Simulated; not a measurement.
## Mg/GaN/Mg: the effect of an inserted layer

What does a monolayer at the interface do to tunnelling in Mg/GaN/Mg? Both electrodes are Mg hcp(0001); the barrier is GaN wurtzite(0001) (whole bilayers). In the first transport cell, after relaxation, the nearest pair of electrode and barrier is Mg–N at 2.45 Å, at a slant, at the lower face and Mg–Ga at 2.99 Å, at a slant, at the upper one. Added layers are forced onto the same net, whatever their own spacing. All share a net of side 3.22 Å, which strains the lower electrode by +0.9 % and the barrier by +0.0 %, against typed lattice constants near PBE's. The first steps treat the bulk electrodes alone.

Main program and level: unnamed code; PBE DFT, plane waves, PAW files, in the first sound run; inputs show where later runs differ.

This is a report of a sequence of runs, with most program output left out.

### 1. The structure

It takes space group P6_3/mmc (No. 194, hexagonal). The conventional cell has a = 3.220 Å, b = 3.220 Å, c = 5.156 Å, α = 90.00°, β = 90.00°, γ = 120.00°. Mg has 12 Mg at 3.18 to 3.22 Å nearest.

### 2. The strained electrode

The electrode is held to the junction's net and relaxed along the normal; its spacing is used for the ideal lead layers.

Contents of input.yaml:

```yaml
crystal:
  lattice:
    - [3.22, 0.0, 0.0]
    - [-1.61, 2.7886018002, 0.0]
    - [0.0, 0.0, 5.1558338558]
  atoms:
    - { symbol: Mg, position: [0.0, 0.0, 0.0] }
    - { symbol: Mg, position: [0.3333333333, 0.6666666667, 0.5] }
kpoints:
  mp_grid: { grid: [12, 12, 6] }
scf:
  occupations: { method: fermi_dirac, width: 0.1 }
  max_iter: 150
hamiltonian:
  xc: pbe
relax:
  f_tol: 0.01
  max_steps: 40
  cell: { fix: [a, b, angles] }
```

Command:

```
$ dft run input.yaml --threads 4 --pin off --max-ram 10240MiB --backend cpu --events-out ev --progress --plain --runs-dir out
```

Elapsed: 2.8 s, on 4 threads of Arm Neoverse V1, shared host; peak memory 0.4 GiB; 6.4 s of CPU time.

Little changed from the start: no atom moved by 0.005 Å and no cell edge by 0.1 %.

This step gave:

* free energy: -3847.6223 eV
* Fermi energy: 5.559 eV
* pressure: -0.2397 GPa

### 3. Relaxation, 16 atoms

System of this step: Mg/GaN/Mg. The cell holds 16 atoms: 8 Mg, 4 N and 4 Ga. Its edges and angles: a = 3.220 Å, b = 3.220 Å, c = 43.022 Å, α = 90.0°, β = 90.0°, γ = 120.0°. Vacuum lies along c.

Tunnelling depends exponentially on distance, so the interfaces are relaxed first. A short slab in vacuum serves: only the barrier and the layers next to it are taken over, and later cells can add or drop layers in the barrier's middle. The dipole correction removes the field that unlike faces would set up across the vacuum.

Contents of input.yaml:

```yaml
crystal:
  lattice:
    - [3.22, 0.0, 0.0]
    - [-1.61, 2.7886018002, 0.0]
    - [0.0, 0.0, 43.0216461895]
  atoms:
    - { symbol: Mg, position: [0.33333333, 0.66666667, 0.185952903] }
    - { symbol: Mg, position: [0.0, 0.0, 0.245874295] }
    - { symbol: Mg, position: [0.33333333, 0.66666667, 0.3057956871] }
    - { symbol: Mg, position: [0.0, 0.0, 0.3657170791] }
    - { symbol: "N", position: [0.33333333, 0.66666667, 0.3917335312] }
    - { symbol: Ga, position: [0.66666667, 0.33333333, 0.4067148268] }
    - { symbol: "N", position: [0.66666667, 0.33333333, 0.4526331069] }
    - { symbol: Ga, position: [0.33333333, 0.66666667, 0.4676144025] }
    - { symbol: "N", position: [0.33333333, 0.66666667, 0.5135326826] }
    - { symbol: Ga, position: [0.66666667, 0.33333333, 0.5285139783] }
    - { symbol: "N", position: [0.66666667, 0.33333333, 0.5744322584] }
    - { symbol: Ga, position: [0.33333333, 0.66666667, 0.589413554] }
    - { symbol: Mg, position: [0.66666667, 0.33333333, 0.6342829209] }
    - { symbol: Mg, position: [0.0, 0.0, 0.6942043129] }
    - { symbol: Mg, position: [0.66666667, 0.33333333, 0.754125705] }
    - { symbol: Mg, position: [0.0, 0.0, 0.814047097] }
kpoints:
  mp_grid: { grid: [8, 8, 1] }
scf:
  occupations: { method: fermi_dirac, width: 0.1 }
  max_iter: 150
hamiltonian:
  xc: pbe
efield:
  axis: 3
  dipole_correction: true
relax:
  f_tol: 0.04
  max_steps: 60
output:
  forces: true
```

Elapsed: 50 s, on 4 threads; peak memory 1.1 GiB.

The steps of the relaxation:

| step | energy less that of the first step (eV) | largest force component (eV/Å) |
| --- | --- | --- |
| 1 | 0.0000 | 3.5770 |
| 2 | -0.7846 | 1.8765 |
| 3 | -1.1691 | 0.7432 |
| 4 | -1.2761 | 0.2243 |
| 5 | -1.2989 | 0.0319 |
| 6 | -1.2989 | 0.0319 |
| 7 | -1.3001 | 0.0100 |

The run keeps the 6 symmetry operations that it works with, so distortions that break them were not tested.

The atoms that moved most (Å):

| atom | dx | dy | dz | length |
| --- | --- | --- | --- | --- |
| Mg4 | 0.000 | 0.000 | -0.603 | 0.603 |
| Mg16 | 0.000 | 0.000 | 0.545 | 0.545 |
| Mg3 | 0.000 | 0.000 | -0.538 | 0.538 |
| Mg14 | 0.000 | 0.000 | 0.531 | 0.531 |
| Mg15 | 0.000 | 0.000 | 0.527 | 0.527 |
| Mg13 | 0.000 | 0.000 | 0.510 | 0.510 |
| Mg1 | 0.000 | 0.000 | -0.500 | 0.500 |
| Mg2 | 0.000 | 0.000 | -0.484 | 0.484 |

Numbers from this step:

```
free energy  : -32060.8418 eV
Fermi energy : 4.400 eV
```

The largest force component on a free atom ends at 0.0100 eV/Å. At one or more of this run's solves the program warned of density in the dipole ramp over its bound, where dipole, forces and levels can be off.

### 4. T(E) of the junction, inserted clean, atomic planes in the barrier 8

This step: PBE DFT, plane waves, PAW files; ballistic transmission by layer matching between semi-infinite leads.

System of this step: Mg/GaN/Mg. The cell holds 30 atoms: 22 Mg, 4 N and 4 Ga. Its edges and angles: a = 3.220 Å, b = 3.220 Å, c = 78.140 Å, α = 90.0°, β = 90.0°, γ = 120.0°. Regions: left electrode, 11 atoms (11 Mg); barrier, 8 atoms (4 N and 4 Ga); right electrode, 11 atoms (11 Mg). Vacuum lies along c.

The relaxed core is set between ideal electrode layers (this cell holds 8 atomic planes between the electrodes; where that differs from the relaxed slab, whole periods were copied in or cut out without a new relaxation), which the solver continues as semi-infinite leads. A wide energy window on a coarse mesh (12×12) shows where the Fermi level lies against the barrier's bands; the projected density of states shows how far the metals' states reach in.

Contents of input.yaml:

```yaml
crystal:
  lattice:
    - [3.22, 0.0, 0.0]
    - [-1.61, 2.7886018002, 0.0]
    - [0.0, 0.0, 78.139562572]
  atoms:
    - { symbol: Mg, position: [0.0, 0.0, 0.0895833016] }
    - { symbol: Mg, position: [0.33333333, 0.66666667, 0.122545054] }
    - { symbol: Mg, position: [0.0, 0.0, 0.1555068065] }
    - { symbol: Mg, position: [0.33333333, 0.66666667, 0.188468559] }
    - { symbol: Mg, position: [0.0, 0.0, 0.2214303114] }
    - { symbol: Mg, position: [0.33333333, 0.66666667, 0.2543920639] }
    - { symbol: Mg, position: [0.0, 0.0, 0.2873538163] }
    - { symbol: Mg, position: [0.33333333, 0.66666667, 0.3203155688] }
    - { symbol: Mg, position: [0.0, 0.0, 0.3532773213] }
    - { symbol: Mg, position: [0.33333333, 0.66666667, 0.3862390737] }
    - { symbol: Mg, position: [0.0, 0.0, 0.4183913122] }
    - { symbol: "N", position: [0.33333333, 0.66666667, 0.4387499197] }
    - { symbol: Ga, position: [0.66666667, 0.33333333, 0.4489064651] }
    - { symbol: "N", position: [0.66666667, 0.33333333, 0.4737543207] }
    - { symbol: Ga, position: [0.33333333, 0.66666667, 0.4824899557] }
    - { symbol: "N", position: [0.33333333, 0.66666667, 0.5073718352] }
    - { symbol: Ga, position: [0.66666667, 0.33333333, 0.516133048] }
    - { symbol: "N", position: [0.66666667, 0.33333333, 0.5410613665] }
    - { symbol: Ga, position: [0.33333333, 0.66666667, 0.5505300572] }
    - { symbol: Mg, position: [0.66666667, 0.33333333, 0.5805105368] }
    - { symbol: Mg, position: [0.0, 0.0, 0.6137609263] }
    - { symbol: Mg, position: [0.66666667, 0.33333333, 0.6467226787] }
    - { symbol: Mg, position: [0.0, 0.0, 0.6796844312] }
    - { symbol: Mg, position: [0.66666667, 0.33333333, 0.7126461837] }
    - { symbol: Mg, position: [0.0, 0.0, 0.7456079361] }
    - { symbol: Mg, position: [0.66666667, 0.33333333, 0.7785696886] }
    - { symbol: Mg, position: [0.0, 0.0, 0.811531441] }
    - { symbol: Mg, position: [0.66666667, 0.33333333, 0.8444931935] }
    - { symbol: Mg, position: [0.0, 0.0, 0.877454946] }
    - { symbol: Mg, position: [0.66666667, 0.33333333, 0.9104166984] }
kpoints:
  mp_grid: { grid: [12, 12, 1] }
scf:
  occupations: { method: fermi_dirac, width: 0.1 }
  max_iter: 150
hamiltonian:
  xc: pbe
output:
  transmission:
    kmesh: [12, 12]
    e_range: [-4, 2]
    de: 0.1
    leads: [[4, 6], [24, 26]]
  dos: { projected: true, e_range: [-6, 5], de: 0.05 }
  write_potential: true
  write_density: true
  volumetric_format: npy
```

Wall time 3.4 min (4 threads); peak memory 4.1 GiB; 13 min of CPU time.

This step gave:

- free energy: -58994.1255 eV
- Fermi energy: 5.053 eV
- level to which the leads are filled: 0 eV from the Fermi level
- transmission at the Fermi level (a spin, zone mean): 0.01917
- channels of the lower lead: 0.8819
- channels of the upper lead: 0.8819
- potential step in the lower lead: 25.6 meV
- potential step in the upper lead: 2.1 meV

One spin. The transmission, zone mean by energy, zero at the Fermi level:

| energy (eV) | transmission, zone mean |
| --- | --- |
| -4.00 | 0.398 |
| -3.70 | 0.355 |
| -3.40 | 0.259 |
| -3.20 | 0.280 |
| -3.10 | 0.200 |
| -2.90 | 0.168 |
| -2.60 | 0.0520 |
| -2.30 | 0.0195 |
| -2.00 | 0.0126 |
| -1.70 | 0.0121 |
| -1.40 | 0.00363 |
| -1.10 | 0.00199 |
| -0.90 | 0.00632 |
| -0.60 | 0.0106 |
| -0.30 | 0.0144 |
| 0.00 | 0.0192 |
| 0.30 | 0.0239 |
| 0.60 | 0.0265 |
| 0.90 | 0.0328 |
| 1.10 | 0.0402 |
| 1.40 | 0.0609 |
| 1.70 | 0.108 |
| 2.00 | 0.132 |

One spin. The open channels, zone mean by energy, zero at the Fermi level:

| energy (eV) | lower lead | upper lead |
| --- | --- | --- |
| -4.00 | 0.590 | 0.590 |
| -3.70 | 0.590 | 0.590 |
| -3.40 | 0.632 | 0.632 |
| -3.10 | 0.757 | 0.757 |
| -2.90 | 0.757 | 0.757 |
| -2.60 | 0.840 | 0.840 |
| -2.30 | 0.840 | 0.840 |
| -2.00 | 0.965 | 0.965 |
| -1.70 | 1.05 | 1.05 |
| -1.40 | 1 | 1 |
| -1.10 | 1.04 | 1.04 |
| -0.90 | 1.01 | 1.01 |
| -0.60 | 0.757 | 0.757 |
| -0.30 | 0.840 | 0.840 |
| 0.00 | 0.882 | 0.882 |
| 0.30 | 0.896 | 0.896 |
| 0.60 | 1.23 | 1.23 |
| 0.90 | 1.35 | 1.35 |
| 1.10 | 1.23 | 1.23 |
| 1.40 | 1.27 | 1.27 |
| 1.70 | 1.34 | 1.34 |
| 2.00 | 1.34 | 1.34 |

Transmission over k1 and k2. At 0.0000 eV from the Fermi level; zeros and values more than six decades under the largest are shown at that floor.

log10 of the mean of each cell; the least values stand at a floor. Values, 12 rows by 12 columns:
```
-2.2 -6.3 -3.7 -3.6 -3.6 -3.7 -6.3 -2.2 -2.7 -6.3 -6.3 -2.7
-6.3 -3.7 -2.7 -3.3 -6.3 -3.3 -2.7 -3.7 -6.3 -6.3 -3.1 -6.3
-3.2 -3.6 -3.3 -6.3 -5.0 -5.0 -6.3 -3.3 -3.6 -3.2 -6.3 -6.3
-6.3 -3.6 -6.3 -5.0 -2.1 -1.6 -2.1 -5.0 -6.3 -3.6 -6.3 -2.7
-2.2 -3.7 -3.3 -5.0 -1.6 -0.5 -0.5 -1.6 -5.0 -3.3 -3.7 -2.2
-1.9 -6.3 -2.7 -6.3 -2.1 -0.5 -0.3 -0.5 -2.1 -6.3 -2.7 -6.3
-2.2 -2.2 -3.7 -3.3 -5.0 -1.6 -0.5 -0.5 -1.6 -5.0 -3.3 -3.7
-6.3 -2.7 -6.3 -3.6 -6.3 -5.0 -2.1 -1.6 -2.1 -5.0 -6.3 -3.6
-3.2 -6.3 -6.3 -3.2 -3.6 -3.3 -6.3 -5.0 -5.0 -6.3 -3.3 -3.6
-6.3 -6.3 -3.1 -6.3 -6.3 -3.7 -2.7 -3.3 -6.3 -3.3 -2.7 -3.7
-2.2 -2.7 -6.3 -6.3 -2.7 -2.2 -6.3 -3.7 -3.6 -3.6 -3.7 -6.3
-1.9 -2.2 -6.3 -3.2 -6.3 -2.2 -1.9 -2.2 -6.3 -3.2 -6.3 -2.2
```
Columns: k1 (b1) from -0.5 to 0.417; rows upwards: k2 (b2) from -0.5 to 0.417.

Open channels of the lower lead over k1 and k2. At 0.0000 eV from the Fermi level.

Ten even steps from '0' (0.00) to '9' (3.00):
```
603333066006
033303330090
333033033300
030333330306
633333333336
603033333030
663333333333
060303333303
300333033033
009003330333
660066033330
660306660306
```
Columns: k1 (b1) from -0.5 to 0.417; rows upwards: k2 (b2) from -0.5 to 0.417.

Projected DOS an atom over height of the atomic layer and energy from the Fermi level. Layers: Mg Mg Mg Mg Mg Mg Mg Mg Mg Mg Mg N Ga N Ga N Ga N Ga Mg Mg Mg Mg Mg Mg Mg Mg Mg Mg Mg; projections on atoms miss part of the total, and the computed bands can run out at the top of the range; a column is the mean of 2 neighbouring layers, the last of those left over.

Values in states/eV, 22 rows by 15 columns, each cell a mean:
```
0.00 0.01 0.01 0.01 0.01 0.04 0.16 0.09 0.10 0.10 0.01 0.01 0.01 0.01 0.00
0.01 0.02 0.01 0.01 0.01 0.07 0.19 0.14 0.18 0.15 0.02 0.01 0.01 0.01 0.01
0.02 0.03 0.03 0.03 0.03 0.09 0.21 0.25 0.24 0.18 0.04 0.03 0.03 0.03 0.02
0.03 0.04 0.06 0.05 0.07 0.16 0.35 0.40 0.31 0.22 0.06 0.06 0.06 0.05 0.04
0.06 0.06 0.07 0.07 0.06 0.19 0.41 0.31 0.23 0.21 0.08 0.06 0.07 0.06 0.07
0.10 0.09 0.08 0.09 0.10 0.22 0.43 0.24 0.16 0.21 0.09 0.09 0.08 0.08 0.09
0.11 0.09 0.10 0.10 0.11 0.17 0.26 0.10 0.10 0.19 0.09 0.09 0.10 0.10 0.11
0.11 0.11 0.08 0.09 0.10 0.13 0.13 0.04 0.07 0.17 0.11 0.09 0.09 0.10 0.12
0.16 0.14 0.15 0.15 0.14 0.15 0.08 0.02 0.06 0.18 0.13 0.16 0.14 0.14 0.16
0.13 0.14 0.15 0.16 0.16 0.12 0.05 0.02 0.06 0.20 0.14 0.15 0.16 0.13 0.14
0.13 0.14 0.13 0.13 0.17 0.11 0.03 0.01 0.06 0.21 0.15 0.13 0.13 0.14 0.14
0.19 0.15 0.14 0.14 0.14 0.12 0.02 0.01 0.07 0.20 0.13 0.14 0.14 0.15 0.19
0.26 0.21 0.22 0.20 0.17 0.16 0.02 0.02 0.10 0.24 0.21 0.22 0.22 0.21 0.26
0.29 0.27 0.26 0.25 0.21 0.17 0.03 0.08 0.24 0.26 0.28 0.26 0.25 0.27 0.29
0.33 0.30 0.30 0.31 0.28 0.17 0.11 0.26 0.47 0.29 0.29 0.28 0.29 0.30 0.32
0.31 0.29 0.30 0.30 0.31 0.27 0.32 0.47 0.53 0.27 0.27 0.30 0.30 0.28 0.30
0.27 0.26 0.27 0.26 0.27 0.48 0.56 0.61 0.54 0.24 0.26 0.28 0.27 0.27 0.28
0.27 0.27 0.27 0.26 0.26 0.70 0.74 0.90 0.68 0.29 0.27 0.27 0.27 0.28 0.27
0.22 0.26 0.25 0.26 0.27 0.80 0.65 0.62 0.54 0.27 0.26 0.26 0.26 0.27 0.23
0.21 0.23 0.23 0.23 0.23 0.50 0.53 0.40 0.39 0.20 0.23 0.22 0.22 0.22 0.21
0.18 0.20 0.20 0.20 0.21 0.46 0.47 0.41 0.39 0.19 0.21 0.21 0.20 0.20 0.18
0.14 0.16 0.16 0.16 0.14 0.33 0.39 0.34 0.24 0.13 0.16 0.16 0.16 0.16 0.15
```
Columns: height of the atomic layer (Å) from 8.29 to 69.8 (not evenly spaced); rows upwards: energy from the Fermi level (eV) from -6 to 5.

At the Fermi level the transmission is 0.019, as a zone mean for one spin on this coarse mesh. At the Fermi level the layers of this cell's barrier hold from 0.0094 to 0.23 states an eV and atom. In the worse lead the potential repeats within 25.6 meV, which the program flags as too much for a lead, so G carries that doubt.

### 5. Conductance, inserted clean, atomic planes in the barrier 8

The conductance needs T(E) within ten thermal energies of the Fermi level, on steps under 1.5 kT, and a finer mesh (30×30), since the current can rest on few wavevectors.

Edit input.yaml of step 4 so:

```diff
@@ -45,9 +45,5 @@
   transmission:
-    kmesh: [12, 12]
-    e_range: [-4, 2]
-    de: 0.1
+    kmesh: [30, 30]
+    e_range: [-0.26, 0.27]
+    de: 0.0375
     leads: [[4, 6], [24, 26]]
-  dos: { projected: true, e_range: [-6, 5], de: 0.05 }
-  write_potential: true
-  write_density: true
-  volumetric_format: npy
```

The job ended after 5 min (4 threads; peak memory 3.4 GiB).

Numbers from this step:

| Property | Result |
| --- | --- |
| transmission at the Fermi level (a spin, zone mean) | 0.01916 |
| channels of the lower lead | 0.9011 |
| channels of the upper lead | 0.9011 |
| ballistic conductance of the lower lead | 7.66e14 S/m² |
| ballistic conductance of the upper lead | 7.67e14 S/m² |
| junction conductance | 1.65e13 S/m² |
| error estimates by source, in the log's order | 0, 0.5, 7.5, 2.8, 2.3 % |
| resistance-area product beyond the leads | 0.05930 Ω um² |

One spin. Transmission, zone mean against energy, zero at the Fermi level:

| energy (eV) | transmission, zone mean |
| --- | --- |
| -0.260 | 0.0155 |
| -0.223 | 0.0161 |
| -0.185 | 0.0166 |
| -0.147 | 0.0171 |
| -0.110 | 0.0176 |
| -0.072 | 0.0182 |
| -0.035 | 0.0187 |
| 0.003 | 0.0192 |
| 0.040 | 0.0196 |
| 0.077 | 0.0201 |
| 0.115 | 0.0206 |
| 0.152 | 0.0211 |
| 0.190 | 0.0216 |
| 0.228 | 0.0221 |
| 0.265 | 0.0225 |

One spin. The open channels, zone mean by energy, zero at the Fermi level:

| energy (eV) | lower lead | upper lead |
| --- | --- | --- |
| -0.260 | 0.854 | 0.854 |
| -0.223 | 0.868 | 0.868 |
| -0.185 | 0.888 | 0.888 |
| -0.147 | 0.848 | 0.821 |
| -0.110 | 0.848 | 0.854 |
| -0.072 | 0.828 | 0.828 |
| -0.035 | 0.881 | 0.881 |
| 0.003 | 0.901 | 0.901 |
| 0.040 | 0.888 | 0.888 |
| 0.077 | 0.901 | 0.888 |
| 0.115 | 0.914 | 0.941 |
| 0.152 | 0.968 | 0.968 |
| 0.190 | 1.02 | 1.02 |
| 0.228 | 0.983 | 0.983 |
| 0.265 | 0.943 | 0.943 |

Transmission over k1 and k2. At 0.0025 eV from the Fermi level; zeros and values more than six decades under the largest are shown at that floor.

log10 of the mean of each cell; the least values stand at a floor. Values, 12 rows by 16 columns:
```
-2.1 -2.3 -3.4 -3.6 -3.8 -3.7 -3.5 -2.5 -2.1 -2.2 -2.5 -3.5 -3.1 -3.5 -2.8 -2.2
-3.0 -3.7 -3.0 -2.9 -3.2 -3.3 -3.2 -2.9 -3.1 -3.0 -3.1 -4.2 -4.1 -3.4 -4.0 -3.3
-3.4 -3.6 -2.9 -3.4 -4.6 -4.2 -4.0 -4.4 -3.3 -3.0 -3.4 -3.4 -3.1 -3.5 -3.8 -3.0
-3.5 -3.6 -3.2 -4.7 -3.5 -2.4 -2.0 -2.0 -2.6 -3.9 -3.6 -3.3 -3.5 -3.7 -3.4 -3.4
-2.6 -3.5 -3.1 -4.2 -3.0 -1.7 -0.9 -0.6 -0.9 -1.6 -2.8 -3.9 -3.1 -3.4 -2.6 -2.3
-2.0 -2.6 -2.9 -3.3 -3.3 -1.8 -0.7 -0.3 -0.3 -0.6 -1.5 -3.0 -3.4 -2.9 -2.9 -2.0
-2.1 -2.2 -3.2 -2.9 -3.7 -2.8 -1.5 -0.6 -0.3 -0.4 -1.1 -2.2 -4.1 -3.1 -3.1 -2.5
-2.8 -2.5 -3.3 -3.5 -3.3 -3.8 -3.0 -1.8 -1.1 -1.0 -1.4 -2.3 -3.9 -3.9 -3.1 -3.7
-3.2 -3.8 -6.3 -3.2 -3.5 -3.3 -3.4 -3.8 -3.2 -2.7 -2.8 -3.4 -4.3 -3.6 -3.2 -4.1
-3.3 -3.4 -3.4 -3.3 -3.3 -3.7 -3.3 -2.9 -3.0 -3.5 -4.9 -4.8 -3.3 -2.8 -3.1 -3.7
-2.5 -2.9 -4.0 -3.5 -4.3 -3.1 -2.6 -2.6 -2.9 -3.1 -3.2 -3.2 -3.1 -3.1 -3.6 -2.5
-2.0 -2.3 -3.3 -3.1 -3.2 -3.2 -2.4 -2.0 -2.0 -2.4 -3.4 -3.5 -3.5 -3.6 -2.6 -2.0
```
Columns: k1 (b1) from -0.5 to 0.467; rows upwards: k2 (b2) from -0.5 to 0.467.

G = 1.6e13 S/m² (1/G = 0.0606 Ω µm²). The largest error estimate is 7.5 %, from the mesh across the current. In the worse lead the potential repeats within 25.6 meV, which the program flags as too much for a lead, so G carries that doubt. By hand, Landauer's formula with T at one energy: G = (e²/h) ΣT / A = 3.874e-5 S × 0.0383 / 8.979 Å² = 1.7e13 S/m², with T summed over both spins. The printed value averages T over the Fermi window and is 1.00 times this.

(Continued in part 2 of 3.)

[Logs are printed without paths, hosts, clocks, repeated set-up lines and the standing remarks that a program may print on its own settings, such as how far it seeks lower states.]

[Hosts, paths, dates, database ids (printed as entryN), source tags and the programs' standing remarks are cut or masked in the printed files.]
